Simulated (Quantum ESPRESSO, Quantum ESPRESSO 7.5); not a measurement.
# In2S2, 1 layer: a series in biaxial strain

Wanted: a table for In2S2, 1 layer against biaxial strain, and what can be fitted to it.

Method: plane-wave DFT, PBE, GBRV ultrasoft pseudopotentials, in Quantum ESPRESSO 7.5.

## Step 1: Starting point

The cell holds 4 atoms: 2 S and 2 In. Cell: a = 3.900 Å, b = 3.900 Å, c = 20.013 Å, α = 90.0°, β = 90.0°, γ = 120.0°. It derives from In2S2. Vacuum lies along c.

Set-up: Cell and atoms are first relaxed; each strained cell is then held and the atoms relax in it. A periodic run with 15 Å of vacuum in the starting cell gives the vacuum levels, and bands follow along a path.

Members -2, -1, 0, 1 and 2 took the same steps and show in the table alone.

## Step 2: Relaxing cell and ions of the reference

What the set-up leaves free in this member is relaxed.

ref.relax.in reads:

```
&control
  prefix = 'ref.relax'
  outdir = './out'
  pseudo_dir = './pseudo'
  nstep = 80
  forc_conv_thr = 0.0004
  calculation = 'vc-relax'
  etot_conv_thr = 1e-06
/
&system
  ibrav = 0
  nat = 4
  ntyp = 2
  ecutwfc = 50
  ecutrho = 250
  occupations = 'smearing'
  smearing = 'fd'
  degauss = 0.004
/
&electrons
  conv_thr = 1e-09
  mixing_beta = 0.4
  electron_maxstep = 120
  mixing_mode = 'plain'
/
&ions
/
&cell
  cell_dofree = '2Dxy'
  press_conv_thr = 0.3
/
ATOMIC_SPECIES
  S   32.0600  s_pbe_v1.4.uspp.F.UPF
  In  114.8180  in_pbe_v1.4.uspp.F.UPF
CELL_PARAMETERS angstrom
  3.90000000000000 0.00000000000000 0.00000000000000
  -1.95000000000000 3.37749907475931 0.00000000000000
  0.00000000000000 0.00000000000000 20.01255609824004
ATOMIC_POSITIONS crystal
  S   0.333333333300 0.666666666700 0.374764720867
  In  0.000000000000 0.000000000000 0.429044546182
  In  0.000000000000 0.000000000000 0.570955453818
  S   0.333333333300 0.666666666700 0.625235279133
K_POINTS automatic
  12 12 1 0 0 0
```

Command:

```
$ OMP_NUM_THREADS=1 mpirun -n 4 pw.x -nk 4 -in ref.relax.in > ref.relax.out
```

What it wrote:

```text
Program PWSCF v.7.5 starts
[citation notice left out]

     Parallel version (MPI & OpenMP), running on       4 processor cores
     Number of MPI processes:                 4
     Threads/MPI process:                     1

     MPI processes distributed on     1 nodes
[...]
Current dimensions of program PWSCF are:
     Max number of different atomic species (ntypx) = 10
     Max number of k-points (npk) =  40000
     Max angular momentum in pseudopotentials (lmaxx) =  4
     Message from routine setup:
     using ibrav=0 with symmetry is DISCOURAGED, use correct ibrav instead

     K-points division:     npool     =       4
     Subspace diagonalization in iterative solution of the eigenvalue problem:
     a serial algorithm will be used

     G-vector sticks info
     --------------------
     sticks:   dense  smooth     PW     G-vecs:    dense   smooth      PW
     Sum         931     745    211               118673    85047   13333

     Using Slab Decomposition

     bravais-lattice index     =            0
     lattice parameter (alat)  =       7.3699  a.u.
     unit-cell volume          =    1778.9306 (a.u.)^3
     number of atoms/cell      =            4
     number of atomic types    =            2
     number of electrons       =        38.00
     number of Kohn-Sham states=           23
     kinetic-energy cutoff     =      50.0000  Ry
     charge density cutoff     =     250.0000  Ry
     scf convergence threshold =      1.0E-09
     mixing beta               =       0.4000
     number of iterations used =            8  plain     mixing
     energy convergence thresh.=      1.0E-06
     force convergence thresh. =      4.0E-04
     press convergence thresh. =      3.0E-01
     Exchange-correlation=  SLA  PW   PBX  PBC
                           (   1   4   3   4   0   0   0)
     nstep                     =           80

     celldm(1)=   7.369932  celldm(2)=   0.000000  celldm(3)=   0.000000
     celldm(4)=   0.000000  celldm(5)=   0.000000  celldm(6)=   0.000000

     crystal axes: (cart. coord. in units of alat)
               a(1) = (   1.000000   0.000000   0.000000 )
               a(2) = (  -0.500000   0.866025   0.000000 )
               a(3) = (   0.000000   0.000000   5.131425 )

     reciprocal axes: (cart. coord. in units 2 pi/alat)
               b(1) = (  1.000000  0.577350 -0.000000 )
               b(2) = (  0.000000  1.154701  0.000000 )
               b(3) = (  0.000000 -0.000000  0.194878 )

     PseudoPot. # 1 for S  read from file:
     ./pseudo/s_pbe_v1.4.uspp.F.UPF
     Pseudo is Ultrasoft + core correction, Zval =  6.0
     Generated by new atomic code, or converted to UPF format
     Using radial grid of  907 points,  6 beta functions with:
                l(1) =   0
                l(2) =   0
                l(3) =   1
                l(4) =   1
                l(5) =   2
                l(6) =   2
     Q(r) pseudized with  8 coefficients,  rinner =    1.300   1.300   1.300
                                                       1.300   1.300

     PseudoPot. # 2 for In read from file:
     ./pseudo/in_pbe_v1.4.uspp.F.UPF
     Pseudo is Ultrasoft + core correction, Zval = 13.0
     Generated by new atomic code, or converted to UPF format
     Using radial grid of  889 points,  6 beta functions with:
                l(1) =   0
                l(2) =   0
                l(3) =   1
                l(4) =   1
                l(5) =   2
                l(6) =   2
     Q(r) pseudized with  6 coefficients,  rinner =    1.400   1.400   1.400
                                                       1.400   1.400

     atomic species   valence    mass     pseudopotential
     S                 6.00    32.06000     S ( 1.00)
     In               13.00   114.81800     In( 1.00)

     12 Sym. Ops. (no inversion) found

   Cartesian axes

     site n.     atom                  positions (alat units)
         1        S      tau(   1) = (  -0.0000000   0.5773503   1.9230769  )
         2        In     tau(   2) = (   0.0000000   0.0000000   2.2016098  )
         3        In     tau(   3) = (   0.0000000   0.0000000   2.9298149  )
         4        S      tau(   4) = (  -0.0000000   0.5773503   3.2083477  )

     number of k points=    19  Fermi-Dirac smearing, width (Ry)=  0.0040
                       cart. coord. in units 2pi/alat
        k(    1) = (   0.0000000   0.0000000   0.0000000), wk =   0.0138889
        k(    2) = (   0.0000000   0.0962250   0.0000000), wk =   0.0833333
        k(    3) = (   0.0000000   0.1924501   0.0000000), wk =   0.0833333
        k(    4) = (   0.0000000   0.2886751   0.0000000), wk =   0.0833333
        k(    5) = (   0.0000000   0.3849002   0.0000000), wk =   0.0833333
        k(    6) = (   0.0000000   0.4811252   0.0000000), wk =   0.0833333
        k(    7) = (   0.0000000  -0.5773503   0.0000000), wk =   0.0416667
        k(    8) = (   0.0833333   0.1443376   0.0000000), wk =   0.0833333
        k(    9) = (   0.0833333   0.2405626   0.0000000), wk =   0.1666667
        k(   10) = (   0.0833333   0.3367877   0.0000000), wk =   0.1666667
[...]
k(   19) = (   0.3333333   0.5773503   0.0000000), wk =   0.0277778

     Dense  grid:   118673 G-vectors     FFT dimensions: (  40,  40, 192)

     Smooth grid:    85047 G-vectors     FFT dimensions: (  36,  36, 180)

     Estimated max dynamical RAM per process >     204.59 MB

     Estimated total dynamical RAM >     731.43 MB

     Initial potential from superposition of free atoms

     starting charge      34.9999, renormalised to      38.0000

     negative rho (up, down):  4.870E-04 0.000E+00
     Starting wfcs are   26 randomized atomic wfcs

     total cpu time spent up to now is        4.8 secs

     per-process dynamical memory:   106.5 Mb

     Self-consistent Calculation

     iteration #  1     ecut=    50.00 Ry     beta= 0.40
     Davidson diagonalization with overlap
     ethr =  1.00E-02,  avg # of iterations =  3.1

     negative rho (up, down):  4.256E-04 0.000E+00

     total cpu time spent up to now is        8.1 secs

     total energy              =    -314.51364253 Ry
     estimated scf accuracy    <       3.85697782 Ry

     iteration #  2     ecut=    50.00 Ry     beta= 0.40
[...]
negative rho (up, down):  4.785E-04 0.000E+00

[...]
total energy              =    -315.30003074 Ry
     estimated scf accuracy    <       0.04816507 Ry

     iteration #  3     ecut=    50.00 Ry     beta= 0.40
[...]
negative rho (up, down):  5.302E-04 0.000E+00

[...]
iteration #  1     ecut=    50.00 Ry     beta= 0.40
     Davidson diagonalization with overlap
     ethr =  1.00E-06,  avg # of iterations =  8.7

     negative rho (up, down):  6.257E-04 0.000E+00

     total cpu time spent up to now is       90.9 secs

     total energy              =    -315.31096172 Ry
     estimated scf accuracy    <       0.00065482 Ry

[...]
iteration #  8     ecut=    50.00 Ry     beta= 0.40
[...]
negative rho (up, down):  6.473E-04 0.000E+00

[...]
End of self-consistent calculation

[...]
the Fermi energy is    -0.5677 ev

!    total energy              =    -315.31122529 Ry
     estimated scf accuracy    <          2.3E-10 Ry
     smearing contrib. (-TS)   =      -0.00000000 Ry
     internal energy E=F+TS    =    -315.31122529 Ry

     The total energy is F=E-TS. E is the sum of the following terms:
     one-electron contribution =   -1193.51725142 Ry
     hartree contribution      =     611.44367561 Ry
     xc contribution           =     -92.47325553 Ry
     ewald contribution        =     359.23560605 Ry

     convergence has been achieved in   8 iterations

     negative rho (up, down):  6.473E-04 0.000E+00

     Forces acting on atoms (cartesian axes, Ry/au):

     atom    1 type  1   force =    -0.00000000    0.00000000   -0.00890861
     atom    2 type  2   force =     0.00000000   -0.00000000    0.00057187
     atom    3 type  2   force =     0.00000000   -0.00000000   -0.00057187
     atom    4 type  1   force =    -0.00000000    0.00000000    0.00890861

     Total force =     0.012625     Total SCF correction =     0.000107

     Computing stress (Cartesian axis) and pressure

     negative rho (up, down):  6.473E-04 0.000E+00
          total   stress  (Ry/bohr**3)                   (kbar)     P=        4.17
   0.00002044  -0.00000000  -0.00000000            3.01       -0.00       -0.00
  -0.00000000   0.00002044   0.00000000           -0.00        3.01        0.00
   0.00000000  -0.00000000   0.00004422            0.00       -0.00        6.51

     Energy error            =      1.5E-03 Ry
     Gradient error          =      8.9E-03 Ry/Bohr
     Cell gradient error     =      3.0E+00 kbar

     number of scf cycles    =   3
     number of bfgs steps    =   2

     enthalpy           old  =    -315.3097737733 Ry
     enthalpy           new  =    -315.3112252949 Ry

     CASE: enthalpy          _new < enthalpy          _old

     new trust radius        =       0.0215554689 bohr
     new conv_thr            =       0.0000000002 Ry

     new unit-cell volume =   1798.69061 a.u.^3 (   266.53845 Ang^3 )
     density =      1.83010 g/cm^3

CELL_PARAMETERS (angstrom)
   3.921600378   0.000000000   0.000000000
  -1.960800189   3.396205551   0.000000000
   0.000000000   0.000000000  20.012556098

ATOMIC_POSITIONS (crystal)
S                0.3333333333        0.6666666667        0.3726859193
In               0.0000000000       -0.0000000000        0.4306362244
In               0.0000000000       -0.0000000000        0.5693637756
S                0.3333333333        0.6666666667        0.6273140807

[...]
NEW-OLD atomic charge density approx. for the potential
     New effective cutoffs (rho, wfc):  249.46   49.98

     negative rho (up, down):  6.468E-04 0.000E+00

     total cpu time spent up to now is      117.1 secs

     per-process dynamical memory:   110.0 Mb

[...]
!    total energy              =    -315.31152756 Ry
[...]
Total force =     0.009993     Total SCF correction =     0.000008
[...]
number of bfgs steps    =   3
[...]
new trust radius        =       0.0129482993 bohr
[...]
!    total energy              =    -315.31166247 Ry
[...]
Total force =     0.009897     Total SCF correction =     0.000038
[...]
number of bfgs steps    =   4
[...]
new trust radius        =       0.0142431292 bohr
[...]
!    total energy              =    -315.31181559 Ry
[...]
Total force =     0.008445     Total SCF correction =     0.000079
[...]
number of bfgs steps    =   5
[...]
new trust radius        =       0.0213646938 bohr
[...]
!    total energy              =    -315.31198889 Ry
[...]
Total force =     0.004551     Total SCF correction =     0.000035
[...]
number of bfgs steps    =   6
[...]
new trust radius        =       0.0139957617 bohr
[...]
!    total energy              =    -315.31204303 Ry
[...]
Total force =     0.000770     Total SCF correction =     0.000027
[...]
number of bfgs steps    =   7
[...]
new trust radius        =       0.0028909366 bohr
[...]
!    total energy              =    -315.31205243 Ry
[...]
Total force =     0.000797     Total SCF correction =     0.000003
[...]
number of bfgs steps    =   8
[...]
new trust radius        =       0.0031800302 bohr
[...]
!    total energy              =    -315.31206150 Ry
[...]
Total force =     0.001515     Total SCF correction =     0.000001
[...]
number of bfgs steps    =   9
[...]
new trust radius        =       0.0047700453 bohr
[...]
Self-consistent Calculation

     iteration #  1     ecut=    50.00 Ry     beta= 0.40
     Davidson diagonalization with overlap
     ethr =  1.00E-06,  avg # of iterations =  2.0

     Threshold (ethr) on eigenvalues was too large:
     Diagonalizing with lowered threshold

     Davidson diagonalization with overlap
     ethr =  7.24E-09,  avg # of iterations =  5.3

     negative rho (up, down):  6.590E-04 0.000E+00

     total cpu time spent up to now is      361.0 secs

     total energy              =    -315.31207206 Ry
     estimated scf accuracy    <       0.00000298 Ry

[...]
iteration #  8     ecut=    50.00 Ry     beta= 0.40
[...]
negative rho (up, down):  6.557E-04 0.000E+00

[...]
End of self-consistent calculation

          k = 0.0000 0.0000 0.0000 ( 10603 PWs)   bands (ev):

   -15.4967 -15.3163 -15.3163 -15.2492 -15.2492 -15.2130 -15.2130 -15.0860
   -15.0463 -15.0463 -13.9180 -13.7385  -6.7174  -4.4033  -2.3919  -2.3919
    -2.3303  -2.3303  -1.6194   0.0853   1.5194   3.8742   3.8742

          k =-0.0000 0.0956 0.0000 ( 10663 PWs)   bands (ev):

   -15.4985 -15.3383 -15.3134 -15.2869 -15.2430 -15.2154 -15.2100 -15.0849
   -15.0469 -15.0276 -13.8419 -13.6693  -6.6789  -4.4309  -2.7410  -2.6578
    -2.4688  -2.3988  -1.5706   0.4019   1.8422   3.4629   3.9428

          k =-0.0000 0.1912 0.0000 ( 10661 PWs)   bands (ev):

   -15.5118 -15.3817 -15.3645 -15.3074 -15.2262 -15.2217 -15.2000 -15.0900
   -15.0483 -14.9885 -13.6342 -13.4781  -6.5917  -4.6135  -3.4281  -3.1785
    -2.6675  -2.5767  -1.5344   0.9421   2.2113   3.0333   4.0845

          k =-0.0000 0.2868 0.0000 ( 10618 PWs)   bands (ev):

   -15.5522 -15.4452 -15.4056 -15.3025 -15.2302 -15.2034 -15.1825 -15.0988
   -15.0497 -14.9497 -13.3416 -13.2063  -6.5580  -5.1204  -4.0245  -3.3781
    -2.9170  -2.8013  -1.5916   1.2617   1.6516   3.4650   3.5302

          k =-0.0000 0.3825 0.0000 ( 10630 PWs)   bands (ev):

   -15.6040 -15.5113 -15.4082 -15.3008 -15.2384 -15.1812 -15.1617 -15.1076
   -15.0502 -14.9181 -13.0256 -12.9130  -6.7150  -5.7558  -4.2489  -3.3197
    -3.1464  -3.0088  -1.8103   1.1538   1.2613   3.1825   3.5452

          k =-0.0000 0.4781 0.0000 ( 10630 PWs)
[key lines of the parts left out:]
total energy              =    -315.31207317 Ry
the Fermi energy is    -0.6413 ev
```

Elapsed: 9.9 min, on 4 MPI ranks of Intel Xeon Platinum 8259CL at 2.50GHz (Skylake/Cascade Lake), shared host; peak memory 0.91 GiB.

The steps of the relaxation:

```csv
step,energy less that of the first step (eV),largest force (eV/Å),volume (Å³)
1,0.0000,0.7162,263.61
2,-0.0382,0.4562,264.67
3,-0.0579,0.2290,265.82
4,-0.0621,0.1473,266.54
5,-0.0639,0.1684,266.89
6,-0.0660,0.1498,267.20
7,-0.0683,0.0824,267.56
8,-0.0691,0.0130,267.62
9,-0.0692,0.0119,267.48
10,-0.0693,0.0212,267.28
11,-0.0695,0.0306,266.98
12,-0.0697,0.0349,266.53
13,-0.0699,0.0275,265.86
14,-0.0699,0.0143,265.67
15,-0.0699,0.0022,265.67
16,-0.0699,0.0001,265.71
17,-0.0703,0.0001,265.71
```

```csv
cell as run,before,after,change
a (Å),3.900,3.916,+0.4 %
b (Å),3.900,3.916,+0.4 %
```

The atoms that moved most (Å, along periodic axes as changes of fractional coordinates times the final cell, across vacuum about the mean position):

```
atom     dx     dy      dz  length
  S4  0.000  0.000   0.085   0.085
  S1  0.000  0.000  -0.085   0.085
 In3  0.000  0.000  -0.007   0.007
 In2  0.000  0.000   0.007   0.007
```

The relaxed structure:

```xyz
4
Lattice="3.9155 0.0000 0.0000 -1.9578 3.3910 0.0000 0.0000 0.0000 20.0126" Properties=species:S:1:pos:R:3
S     0.0000    2.2606    7.4154
In    0.0000    0.0000    8.5936
In    0.0000    0.0000   11.4189
S     0.0000    2.2606   12.5972
```

 The last row is no step: it is a fresh SCF in the final cell with a new plane-wave basis, -0 meV from the row before.

This step gave:

| Quantity | Value |
| --- | --- |
| free energy | -4290.0401 eV |
| Fermi energy | -0.6115 eV |

(Continued in part 2 of 8.)

[Logs are printed without paths, hosts, clocks, repeated set-up lines and the standing remarks that a program may print on its own settings, such as how far it seeks lower states.]

[Hosts, paths, dates, database ids (printed as entryN), source tags and the programs' standing remarks are cut or masked in the printed files.]

[Maps of the electrostatic potential energy from the unnamed code leave out the sawtooth potential of an applied field or a dipole correction, so their vacuum need not be flat; planar profiles and work functions include it.]
